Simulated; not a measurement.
# Interface layers in Al/LiH/Os, part 3 of 7

Aim: how does a layer inserted at one face change the conductance of Al/LiH/Os? The lower electrode is Al fcc(111), the upper one Os hcp(0001); the barrier is LiH rock salt(111) (H and H faces). In the first transport cell, after relaxation, the nearest pair of electrode and barrier is Al–H at 2.30 Å, at a slant, at the lower face and Os–H at 1.95 Å, at a slant, at the upper one. Added layers are forced onto the same net, whatever their own spacing. All share a net of side 2.835 Å, which strains the lower electrode by -0.8 %, the upper one by +3.1 % and the barrier by +0.0 %, against typed lattice constants near PBE's. The first steps treat the bulk electrodes alone.

PBE DFT, plane waves, PAW files (the session's first sound run).

So far. Step 4 (Relaxing the interfaces, 17 atoms, spin none): The largest force component on a free atom ends at 0.018 eV/Å. At one or more of this run's solves the program warned of density in the dipole ramp over its bound, where dipole, forces and levels can be off.

## Step 5: Transmission over a wide range of energy, inserted clean, atomic planes in the barrier 9

This step: PBE DFT, plane waves, PAW files; ballistic transmission by layer matching between semi-infinite leads.

System of this step: Al/LiH/Os. The cell holds 28 atoms: 8 Al, 5 H, 4 Li and 11 Os. Cell: a = 2.835 Å, b = 2.835 Å, c = 63.942 Å, α = 90.0°, β = 90.0°, γ = 120.0°. Regions: left electrode, 8 atoms (8 Al); barrier, 9 atoms (5 H and 4 Li); right electrode, 11 atoms (11 Os). Vacuum lies along c.

The relaxed core is set between ideal electrode layers (this cell holds 9 atomic planes between the electrodes; where that differs from the relaxed slab, whole periods were copied in or cut out without a new relaxation), which the solver continues as semi-infinite leads. A wide energy window on a coarse mesh (18×18) shows where the Fermi level lies against the barrier's bands; the projected density of states shows how far the metals' states reach in.

input.yaml

```yaml
crystal:
  lattice:
    - [2.835, 0.0, 0.0]
    - [-1.4175, 2.4551820197, 0.0]
    - [0.0, 0.0, 63.9417512817]
  atoms:
    - { symbol: Al, position: [0.66666667, 0.33333333, 0.1094746368] }
    - { symbol: Al, position: [0.0, 0.0, 0.1460106484] }
    - { symbol: Al, position: [0.33333333, 0.66666667, 0.18254666] }
    - { symbol: Al, position: [0.66666667, 0.33333333, 0.2190826716] }
    - { symbol: Al, position: [0.0, 0.0, 0.2556186832] }
    - { symbol: Al, position: [0.33333333, 0.66666667, 0.2921546948] }
    - { symbol: Al, position: [0.66666667, 0.33333333, 0.3286907064] }
    - { symbol: Al, position: [0.0, 0.0, 0.3660819087] }
    - { symbol: H, position: [0.33333333, 0.66666667, 0.3913007656] }
    - { symbol: Li, position: [0.66666667, 0.33333333, 0.4091743622] }
    - { symbol: H, position: [0.0, 0.0, 0.4274688053] }
    - { symbol: Li, position: [0.33333333, 0.66666667, 0.4453874672] }
    - { symbol: H, position: [0.66666667, 0.33333333, 0.4636777568] }
    - { symbol: Li, position: [0.0, 0.0, 0.4815164249] }
    - { symbol: H, position: [0.33333333, 0.66666667, 0.5000398443] }
    - { symbol: Li, position: [0.66666667, 0.33333333, 0.5182167781] }
    - { symbol: H, position: [0.0, 0.0, 0.5396449459] }
    - { symbol: Os, position: [0.33333333, 0.66666667, 0.5562159205] }
    - { symbol: Os, position: [0.66666667, 0.33333333, 0.5894065588] }
    - { symbol: Os, position: [0.33333333, 0.66666667, 0.6228642038] }
    - { symbol: Os, position: [0.66666667, 0.33333333, 0.6563218487] }
    - { symbol: Os, position: [0.33333333, 0.66666667, 0.6897794936] }
    - { symbol: Os, position: [0.66666667, 0.33333333, 0.7232371385] }
    - { symbol: Os, position: [0.33333333, 0.66666667, 0.7566947835] }
    - { symbol: Os, position: [0.66666667, 0.33333333, 0.7901524284] }
    - { symbol: Os, position: [0.33333333, 0.66666667, 0.8236100733] }
    - { symbol: Os, position: [0.66666667, 0.33333333, 0.8570677182] }
    - { symbol: Os, position: [0.33333333, 0.66666667, 0.8905253632] }
kpoints:
  mp_grid: { grid: [12, 12, 1] }
scf:
  occupations: { method: fermi_dirac, width: 0.1 }
  max_iter: 150
hamiltonian:
  xc: pbe
output:
  transmission:
    kmesh: [18, 18]
    e_range: [-3, 3]
    de: 0.1
    leads: [[3, 4], [22, 24]]
  dos: { projected: true, e_range: [-6, 5], de: 0.05 }
  write_potential: true
  write_density: true
  volumetric_format: npy
```

Run with:

```
dft run input.yaml --threads 4 --pin off --max-ram 10240MiB --backend cpu --events-out ev --progress --plain --runs-dir out
```

Numbers of over 12 decimals in the logs are rounded to 6 here.

What it wrote:

```text
[...]
Crystal: 28 atoms, lattice volume = 445.063 Å³
Basis set: ecut = 420 eV, 8745 PW (Γ)
Bands: 137, of which v1, the nominal top of the filled ones, is band 109 counted from 1 (108 counted from 0)
Symmetry: 6 space group operations
[...]
k-points: 19 of 144 (time reversal used)
[...]
SCF iter   1: F=—  HF=-130428.717711 eV  |F-HF|=—  |Δ(HF+E_count)|=         —  Δρ=1.79e-2  dr2=3.14e2  ethr=1.77e-3  ⟨swp⟩=9.5  Hψ=11907  notcnv=0  defer=14
[...]
SCF iter   9: F=-130427.884716 eV  HF=-130427.884716 eV  |F-HF|=8.35e-9  |Δ(HF+E_count)|=   8.45e-9  Δρ=9.48e-7  dr2=1.34e-8  ethr=4.61e-11  ⟨swp⟩=12.6  Hψ=7108  notcnv=0
SCF 1 converged in 9 iterations: F = -130427.884716 eV  dr2 = 1.34e-8
[...]
transmission: 201 of 1998 steps passed
transmission: 401 of 1998 steps passed
[...]
transmission: 1998 of 1998 steps passed
WARN: The output density's exchange-correlation potential varies sharply where the density is thin. Do not read a vacuum level from v_tot or v_xc, or from such a field of the output density. On a cell that repeats whose density bears no net charge and no dipole along the vacuum's axis use v_es (v_loc + v_h of the components); under efield.dipole_correction with no amplitude use v_es + v_field, which holds any externa [...]
SCF converged after 9 iterations
Free energy (F): -130427.884716 eV
[...]
Internal energy: -130427.480189 eV  (E = F + TS)
E sigma→0 (E₀):  -130427.682453 eV
Entropy (-TS):   -0.404527 eV (-14.447 meV/atom)
Fermi energy:    10.830328 eV
[...]
--- Band table (eV; the first three rows and the last of 19) ---
  k-point 0: bands = [... 105 lower, 9.1899, 9.5903, 9.5903, 9.8545, 10.0864, 10.0864, 10.6243, 10.6243, ... 24 higher]
  k-point 1: bands = [... 105 lower, 9.3102, 9.4502, 9.5300, 9.6918, 10.0104, 10.0244, 10.1044, 10.4579, ... 24 higher]
  k-point 2: bands = [... 105 lower, 9.4637, 9.5285, 9.6987, 9.7600, 9.8154, 10.0535, 10.0990, 10.4538, ... 24 higher]
  k-point 18: bands = [... 105 lower, 10.0228, 10.1934, 10.5667, 10.9261, 10.9941, 11.0042, 11.2563, 11.4073, ... 24 higher]
--- Transmission ---
  basis      : 61 plane waves across, 54 finite elements along
  points     : 37, standing for a mesh of 18 x 18
  energies   : 61 from -3.000000 to 3.000000 eV about the Fermi level, 0.100000 eV apart; the leads are filled to 0.000000 eV, and channels, transmission and decay are at 0.000000 eV
  crystal 0  : Al1, at the sites [3, 4], period 2.3362 Å, over 16.35 Å; its Hamiltonian steps by up to 11.6 meV
    offset         : up to 0.0000 Å between an atom of the period and one for which it stands
    channels       : 1.336420e0 a spin
    conductance    : none, the energies end too early or step too widely for 300 K: set another output.transmission.e_range or a lower de, or, where they end at an eighth of basis.ecutwfc, a higher one
    slowest decay  : 0.1088 /Å at (0.3333, 0.3333)
  crystal 1  : Os2, at the sites [22, 24], period 4.2787 Å, over 21.39 Å; its Hamiltonian steps by up to 19.9 meV
[...]
channels       : 1.265432e0 a spin
[...]
slowest decay  : 0.0542 /Å at (0.2778, 0.0556)
  junction   : crystal 0 to crystal 1, 14.48 to 43.73 Å
    transmission   : 9.391906e-3 a spin
[...]
```

Wall time 1.9 min (4 threads of Arm Neoverse V1, shared host); peak memory 2.2 GiB.

Numbers from this step:

```yaml
free_energy: -130427.8847 eV
fermi_energy: 10.83 eV
level_to_which_the_leads_are_filled: 0 eV from the Fermi level
transmission_at_the_fermi_level_a_spin_zone_mean: 0.009392
channels_of_the_lower_lead: 1.336
channels_of_the_upper_lead: 1.265
potential_step_in_the_lower_lead: 11.6 meV
potential_step_in_the_upper_lead: 19.9 meV
```

One spin. Transmission, zone mean against energy, zero at the Fermi level:

energy (eV), transmission, zone mean and a bar:
```
    -3.00      0.010 #
    -2.80      0.015 ##
    -2.70      0.034 ####
    -2.60      0.026 ###
    -2.40      0.005 
    -2.20      0.004 
    -2.00      0.003 
    -1.80      0.004 
    -1.60      0.004 
    -1.30      0.003 
    -1.10      0.009 #
    -0.90      0.004 
    -0.70      0.003 
    -0.50      0.004 
    -0.30      0.004 
    -0.10      0.018 ##
     0.00      0.009 #
     0.10      0.007 #
     0.30      0.025 ###
     0.50      0.003 
     0.70      0.001 
     0.90      0.002 
     1.10      0.002 
     1.30      0.005 
     1.60      0.047 ######
     1.80      0.070 ########
     1.90      0.145 ##################
     2.00      0.125 ###############
     2.20      0.170 #####################
     2.40      0.132 ################
     2.60      0.185 #######################
     2.80      0.214 ##########################
     3.00      0.246 ##############################
```

One spin. Table of open channels, zone mean by energy, zero at the Fermi level:

```csv
energy (eV),lower lead,upper lead
-3.00,1.15,1.48
-2.80,1.23,1.43
-2.70,1.18,1.54
-2.50,1.20,1.26
-2.40,1.16,1.30
-2.20,1.16,1.41
-2.00,1.12,1.45
-1.90,1.05,1.50
-1.70,1.09,1.49
-1.50,1.10,1.42
-1.40,1.21,1.56
-1.20,1.19,1.31
-1.10,1.21,1.22
-0.90,1.23,1.30
-0.70,1.21,1.38
-0.60,1.28,1.32
-0.40,1.26,1.30
-0.20,1.28,1.34
-0.10,1.24,1.19
0.00,1.34,1.27
0.10,1.37,1.32
0.20,1.34,1.27
0.40,1.45,1.19
0.60,1.48,1.48
0.70,1.48,1.32
0.90,1.48,1.26
1.10,1.58,1.41
1.20,1.54,1.71
1.40,1.50,1.94
1.50,1.56,1.82
1.70,1.67,1.99
1.90,1.65,1.65
2.00,1.67,1.78
2.20,1.71,1.81
2.40,1.73,1.10
2.50,1.74,0.991
2.70,1.80,0.759
2.80,1.85,0.759
3.00,1.93,0.741
```

Transmission over k1 and k2. At 0.0000 eV from the Fermi level; zeros and values more than six decades under the largest are shown at that floor.

log10 of the mean of each cell. Values, 12 rows by 16 columns:
```
-1.5 -1.3 -1.4 -2.9 -3.7 -3.7 -2.8 -1.2 -1.9 -1.3 -1.4 -1.8 -2.9 -2.9 -1.8 -1.4
-1.7 -1.6 -3.3 -3.7 -3.3 -3.1 -3.0 -3.4 -2.4 -1.5 -1.9 -2.2 -2.9 -5.4 -3.1 -2.0
-3.0 -3.5 -3.6 -3.3 -3.1 -2.9 -2.9 -3.0 -3.3 -3.4 -3.3 -3.3 -3.1 -3.1 -3.0 -2.9
-2.8 -3.6 -3.4 -2.9 -3.0 -3.2 -3.2 -3.3 -3.2 -3.0 -2.9 -3.3 -3.4 -2.8 -1.8 -1.7
-1.4 -1.6 -3.2 -3.0 -3.0 -3.3 -3.5 -3.7 -3.6 -3.4 -3.1 -2.9 -3.2 -2.9 -1.3 -1.3
-1.5 -1.5 -3.7 -3.6 -3.1 -3.2 -3.5 -4.0 -3.9 -3.7 -3.4 -3.1 -3.3 -3.5 -1.6 -1.7
-1.5 -1.3 -1.3 -3.1 -3.1 -3.0 -3.2 -3.5 -3.8 -3.8 -3.5 -3.2 -3.0 -3.1 -3.2 -1.2
-1.7 -1.4 -1.7 -2.8 -3.4 -3.0 -2.9 -3.1 -3.3 -3.4 -3.4 -3.2 -3.0 -2.9 -3.5 -3.0
-2.9 -2.7 -2.7 -2.9 -3.2 -3.6 -3.1 -3.1 -3.2 -3.0 -3.0 -3.0 -3.0 -3.0 -3.6 -3.7
-2.7 -2.9 -5.2 -4.0 -2.9 -2.8 -2.8 -3.1 -3.8 -3.2 -2.9 -2.9 -3.2 -4.4 -3.3 -2.8
-1.4 -1.5 -2.1 -3.3 -2.8 -1.7 -1.4 -1.2 -2.1 -1.6 -3.1 -4.0 -3.7 -3.0 -1.6 -1.2
-1.5 -1.4 -1.6 -2.8 -2.9 -2.1 -1.4 -1.6 -1.5 -1.4 -1.7 -2.9 -3.1 -2.7 -1.3 -1.6
```
Columns: k1 (b1) from -0.5 to 0.444; rows upwards: k2 (b2) from -0.5 to 0.444.

Open channels of the lower lead over k1 and k2. At 0.0000 eV from the Fermi level.

Values, 12 rows by 16 columns, each cell a mean:
```
1.93 1.48 2.00 1.56 1.00 1.00 1.52 1.96 1.41 2.00 2.00 2.15 1.59 1.44 2.19 2.04
1.41 2.00 1.78 1.19 1.00 1.00 1.00 1.30 1.41 2.00 1.78 1.78 1.59 0.56 1.37 1.96
1.00 1.00 1.00 1.00 1.00 1.00 1.00 1.00 1.00 1.00 1.00 1.00 1.00 1.22 1.59 1.37
1.00 1.00 1.00 1.00 1.00 1.00 1.00 1.00 1.00 1.00 1.00 1.00 1.00 1.22 2.11 2.04
2.00 1.85 1.22 1.00 1.00 1.00 1.00 1.00 1.00 1.00 1.00 1.00 1.00 1.67 2.00 2.00
1.93 1.48 1.67 1.00 1.00 1.00 1.00 1.00 1.00 1.00 1.00 1.00 1.00 1.22 1.85 1.41
2.00 2.00 2.00 1.56 1.00 1.00 1.00 1.00 1.00 1.00 1.00 1.00 1.00 1.00 1.52 1.96
1.41 2.00 1.78 1.19 1.00 1.00 1.00 1.00 1.00 1.00 1.00 1.00 1.00 1.00 1.00 1.30
1.07 1.81 2.11 1.37 1.00 1.00 1.00 1.00 1.00 1.00 1.00 1.00 1.00 1.00 1.00 1.00
1.07 1.52 0.78 0.63 1.37 1.22 1.52 1.67 1.00 1.00 1.00 1.00 1.00 1.00 1.52 1.67
2.00 2.15 2.22 1.19 1.93 2.22 2.00 2.00 1.70 1.85 1.22 1.00 1.00 1.67 2.00 1.70
2.00 2.00 1.78 1.19 1.19 1.33 1.85 2.00 1.70 2.00 1.67 1.00 1.00 1.22 1.85 1.70
```
Columns: k1 (b1) from -0.5 to 0.444; rows upwards: k2 (b2) from -0.5 to 0.444.

Open channels of the upper lead over k1 and k2. At 0.0000 eV from the Fermi level.

Ten even steps from '0' (0.00) to '9' (3.00):
```
393333333933333333
333330033333333333
333303330333333333
333066666603333333
330366666663033333
330366666666303333
333366666666633333
333066666666660333
993366666966666339
333306666666666033
333333666666666333
333330366666666303
333333036666666303
333333330666666033
333333333303330333
333333333333003333
333333333933333339
933333333933333333
```
Columns: k1 (b1) from -0.5 to 0.444; rows upwards: k2 (b2) from -0.5 to 0.444.

Projected DOS an atom over height of the atomic layer and energy from the Fermi level. Layers: Al Al Al Al Al Al Al Al H Li H Li H Li H Li H Os Os Os Os Os Os Os Os Os Os Os; projections on atoms miss part of the total, and the computed bands can run out at the top of the range; a column is the mean of 2 neighbouring layers, the last of those left over.

Values in states/eV, 22 rows by 14 columns, each cell a mean:
```
0.10 0.10 0.11 0.10 0.02 0.02 0.02 0.02 0.02 0.02 0.02 0.02 0.02 0.01
0.16 0.13 0.15 0.17 0.04 0.05 0.05 0.03 0.04 0.05 0.05 0.06 0.06 0.04
0.37 0.35 0.36 0.37 0.09 0.12 0.12 0.11 0.17 0.16 0.17 0.18 0.16 0.16
0.51 0.44 0.44 0.44 0.13 0.21 0.23 0.12 0.18 0.30 0.30 0.30 0.33 0.27
0.38 0.36 0.37 0.43 0.07 0.05 0.08 0.07 0.19 0.36 0.39 0.41 0.39 0.36
0.59 0.43 0.41 0.48 0.08 0.03 0.03 0.08 0.35 0.98 1.16 1.18 1.05 0.69
0.40 0.34 0.36 0.48 0.05 0.01 0.01 0.05 0.49 1.59 1.50 1.46 1.61 1.49
0.45 0.45 0.41 0.38 0.05 0.01 0.01 0.02 0.57 1.24 1.16 1.10 1.15 1.23
0.41 0.34 0.39 0.47 0.06 0.01 0.00 0.01 0.43 0.78 0.74 0.81 0.72 1.16
0.42 0.33 0.34 0.43 0.07 0.01 0.00 0.02 0.47 0.65 0.57 0.56 0.57 0.88
0.43 0.40 0.38 0.42 0.07 0.01 0.00 0.02 0.51 0.66 0.70 0.66 0.71 1.01
0.46 0.42 0.41 0.39 0.06 0.01 0.01 0.02 0.50 0.59 0.64 0.65 0.66 0.80
0.31 0.32 0.35 0.33 0.08 0.01 0.01 0.03 0.64 0.93 0.96 0.98 0.96 1.14
0.36 0.35 0.34 0.29 0.06 0.02 0.01 0.02 0.61 1.15 1.32 1.32 1.21 1.53
0.36 0.31 0.30 0.30 0.07 0.06 0.04 0.03 0.62 1.33 1.25 1.18 1.28 1.91
0.44 0.45 0.45 0.39 0.10 0.25 0.30 0.13 0.82 1.50 1.44 1.50 1.45 1.21
0.34 0.34 0.36 0.30 0.10 0.22 0.22 0.27 0.67 1.35 1.46 1.45 1.48 1.13
0.32 0.31 0.29 0.31 0.10 0.26 0.21 0.30 0.45 0.80 0.77 0.77 0.80 0.88
0.35 0.29 0.31 0.29 0.14 0.28 0.32 0.33 0.68 1.32 1.33 1.39 1.40 1.25
0.31 0.35 0.33 0.31 0.17 0.20 0.23 0.24 0.52 0.98 1.01 0.95 0.92 0.86
0.28 0.28 0.29 0.30 0.18 0.20 0.21 0.16 0.46 0.92 0.84 0.84 0.79 0.88
0.26 0.26 0.27 0.31 0.13 0.16 0.14 0.14 0.42 1.20 1.06 1.07 1.08 1.14
```
Columns: height of the atomic layer (Å) from 8.17 to 55.9 (not evenly spaced); rows upwards: energy from the Fermi level (eV) from -6 to 5.

At the Fermi level the transmission is 0.0094, as a zone mean for one spin on this coarse mesh. At the Fermi level the layers of this cell's barrier hold from 0.0045 to 0.27 states an eV and atom. In the worse lead the potential repeats within 20 meV, which the program lets pass.

## Step 6: Conductance on a fine mesh, inserted clean, atomic planes in the barrier 9

The conductance needs T(E) within ten thermal energies of the Fermi level, on steps under 1.5 kT, and a finer mesh (36×36), since the current can rest on few wavevectors.

Edit input.yaml of step 5 so:

```diff
@@ -43,9 +43,5 @@
   transmission:
-    kmesh: [18, 18]
-    e_range: [-3, 3]
-    de: 0.1
+    kmesh: [36, 36]
+    e_range: [-0.26, 0.27]
+    de: 0.0375
     leads: [[3, 4], [22, 24]]
-  dos: { projected: true, e_range: [-6, 5], de: 0.05 }
-  write_potential: true
-  write_density: true
-  volumetric_format: npy
```

What it wrote:

```text
[...]
Crystal: 28 atoms, lattice volume = 445.063 Å³
Basis set: ecut = 420 eV, 8745 PW (Γ)
Bands: 137, of which v1, the nominal top of the filled ones, is band 109 counted from 1 (108 counted from 0)
Symmetry: 6 space group operations
[...]
k-points: 19 of 144 (time reversal used)
[...]
SCF iter   1: F=—  HF=-130428.717711 eV  |F-HF|=—  |Δ(HF+E_count)|=         —  Δρ=1.79e-2  dr2=3.14e2  ethr=1.77e-3  ⟨swp⟩=9.5  Hψ=11907  notcnv=0  defer=14
[...]
SCF iter   9: F=-130427.884716 eV  HF=-130427.884716 eV  |F-HF|=8.35e-9  |Δ(HF+E_count)|=   8.45e-9  Δρ=9.48e-7  dr2=1.34e-8  ethr=4.61e-11  ⟨swp⟩=12.6  Hψ=7108  notcnv=0
SCF 1 converged in 9 iterations: F = -130427.884716 eV  dr2 = 1.34e-8
[...]
transmission: 625 of 6223 steps passed
transmission: 1246 of 6223 steps passed
[...]
transmission: 6223 of 6223 steps passed
SCF converged after 9 iterations
Free energy (F): -130427.884716 eV
[...]
Internal energy: -130427.480189 eV  (E = F + TS)
E sigma→0 (E₀):  -130427.682453 eV
Entropy (-TS):   -0.404527 eV (-14.447 meV/atom)
Fermi energy:    10.830328 eV
[...]
--- Band table (eV; the first three rows and the last of 19) ---
  k-point 0: bands = [... 105 lower, 9.1899, 9.5903, 9.5903, 9.8545, 10.0864, 10.0864, 10.6243, 10.6243, ... 24 higher]
  k-point 1: bands = [... 105 lower, 9.3102, 9.4502, 9.5300, 9.6918, 10.0104, 10.0244, 10.1044, 10.4579, ... 24 higher]
  k-point 2: bands = [... 105 lower, 9.4637, 9.5285, 9.6987, 9.7600, 9.8154, 10.0535, 10.0990, 10.4538, ... 24 higher]
  k-point 18: bands = [... 105 lower, 10.0228, 10.1934, 10.5667, 10.9261, 10.9941, 11.0042, 11.2563, 11.4073, ... 24 higher]
--- Transmission ---
  basis      : 61 plane waves across, 49 finite elements along
  points     : 127, standing for a mesh of 36 x 36
  filling    : by the input's occupations and mesh, since the crystals that have channels conduct as metals do. If one of these is a semiconductor, that mesh has misplaced its level
[...]
filled         : 49.3 meV under the level at which it is neutral
    channels       : 1.306327e0 a spin
    conductance    : 1.4626e15 S/m² at 300 K; may be off by some 0.0 % by where its bands' edges are placed, 3.0 % from the k-mesh, 1.4 % from the distance to neutral
    slowest decay  : 0.0745 /Å at (0.3333, 0.3056)
[...]
filled         : 7.6 meV under the level at which it is neutral
    channels       : 1.274691e0 a spin
[...]
slowest decay  : 0.0255 /Å at (0.3056, 0.0000)
  junction   : crystal 0 to crystal 1, 14.48 to 43.73 Å
    transmission   : 7.682508e-3 a spin
    conductance    : 9.2980e12 S/m² at 300 K (1.1495e13 on every other point, 9.3415e12 on every other energy)
    error estimate : 0.5 % from the energy spacing and 0.0 % from band edges of the leads and from resonances (wavevectors taken as independent; lower de), 21.1 % from the k-mesh, 24.6 % from the steps of its leads' Hamiltonians or their offsets (lay more layers), 1.8 % from the distance to neutral
    resistance     : 1.0685e-1 Ω µm² beyond half of each lead's own
```

The job ended after 2.1 min (4 threads; peak memory 1.9 GiB; 7.7 min of CPU time).

Numbers from this step:

```
transmission at the Fermi level (a spin, zone mean) : 0.007683
channels of the lower lead                          : 1.306
channels of the upper lead                          : 1.275
ballistic conductance of the lower lead             : 1.46e15 S/m²
ballistic conductance of the upper lead             : 1.41e15 S/m²
junction conductance                                : 9.30e12 S/m²
error estimates by source, in the log's order       : 0.5, 0, 21.1, 24.6, 1.8 %
resistance-area product beyond the leads            : 0.1069 Ω um²
```

One spin. Table of transmission, zone mean by energy, zero at the Fermi level:

```
energy (eV)  transmission, zone mean
     -0.260                  0.00660
     -0.223                  0.00612
     -0.185                  0.00589
     -0.147                  0.00740
     -0.110                   0.0130
     -0.072                   0.0104
     -0.035                  0.00848
      0.003                  0.00768
      0.040                  0.00773
      0.077                  0.00851
      0.115                   0.0102
      0.152                   0.0173
      0.190                   0.0100
      0.228                  0.00716
      0.265                  0.00626
```

One spin. The open channels, zone mean by energy, zero at the Fermi level:

| energy (eV) | lower lead | upper lead |
| --- | --- | --- |
| -0.260 | 1.26 | 1.31 |
| -0.223 | 1.27 | 1.30 |
| -0.185 | 1.28 | 1.30 |
| -0.147 | 1.27 | 1.28 |
| -0.110 | 1.26 | 1.25 |
| -0.072 | 1.29 | 1.27 |
| -0.035 | 1.30 | 1.28 |
| 0.003 | 1.31 | 1.27 |
| 0.040 | 1.32 | 1.27 |
| 0.077 | 1.34 | 1.26 |
| 0.115 | 1.36 | 1.24 |
| 0.152 | 1.35 | 1.22 |
| 0.190 | 1.39 | 1.27 |
| 0.228 | 1.39 | 1.29 |
| 0.265 | 1.39 | 1.26 |

Transmission over k1 and k2. At 0.0025 eV from the Fermi level.

Values in units of 1e-2, 12 rows by 16 columns, each cell a mean:
```
2.8 2.3 1.9 0.1 0.0 0.1 1.3 2.7 1.9 3.8 4.4 0.7 0.1 0.3 3.0 4.5
2.5 1.5 0.1 0.0 0.0 0.0 0.1 0.1 0.6 2.7 1.7 0.7 0.0 0.0 0.2 1.4
0.1 0.0 0.0 0.1 0.1 0.1 0.1 0.1 0.1 0.1 0.0 0.1 0.1 0.1 0.1 0.1
0.1 0.0 0.0 0.1 0.1 0.1 0.1 0.1 0.1 0.1 0.1 0.0 0.1 0.3 1.3 1.0
2.9 0.2 0.1 0.1 0.1 0.0 0.0 0.0 0.0 0.1 0.1 0.1 0.0 0.4 4.4 4.8
2.7 1.7 0.0 0.1 0.1 0.1 0.0 0.0 0.0 0.0 0.1 0.1 0.1 0.1 2.0 2.4
3.2 3.3 1.5 0.0 0.1 0.1 0.0 0.0 0.0 0.0 0.0 0.1 0.1 0.1 0.3 3.3
3.1 4.6 1.5 0.1 0.0 0.1 0.1 0.1 0.0 0.0 0.0 0.1 0.1 0.1 0.0 0.5
0.2 0.5 0.4 0.1 0.0 0.0 0.1 0.1 0.1 0.1 0.1 0.1 0.1 0.1 0.0 0.0
0.2 0.1 0.0 0.1 0.1 0.2 0.1 0.1 0.0 0.1 0.1 0.1 0.1 0.0 0.1 0.2
3.6 1.8 0.2 0.1 0.3 2.1 4.2 2.6 0.3 0.1 0.0 0.0 0.0 0.1 0.5 3.3
3.1 4.7 1.3 0.1 0.2 1.5 4.5 2.9 2.7 3.8 0.7 0.1 0.1 0.5 4.1 2.5
```
Columns: k1 (b1) from -0.5 to 0.472; rows upwards: k2 (b2) from -0.5 to 0.472.

G = 9.3e12 S/m² (1/G = 0.108 Ω µm²). The largest error estimate is 25 %, from the leads' potential steps. In the worse lead the potential repeats within 20 meV, which the program lets pass, though it still puts 25 % of error on the junction's conductance through them. By hand, Landauer's formula with T at one energy: G = (e²/h) ΣT / A = 3.874e-5 S × 0.0154 / 6.960 Å² = 8.6e12 S/m², with T summed over both spins. The printed value averages T over the Fermi window and is 1.1 times this.

[end of part 3 of 7]

[Logs are printed without paths, hosts, clocks, repeated set-up lines and the standing remarks that a program may print on its own settings, such as how far it seeks lower states.]

[Hosts, paths, dates, database ids (printed as entryN), source tags and the programs' standing remarks are cut or masked in the printed files.]
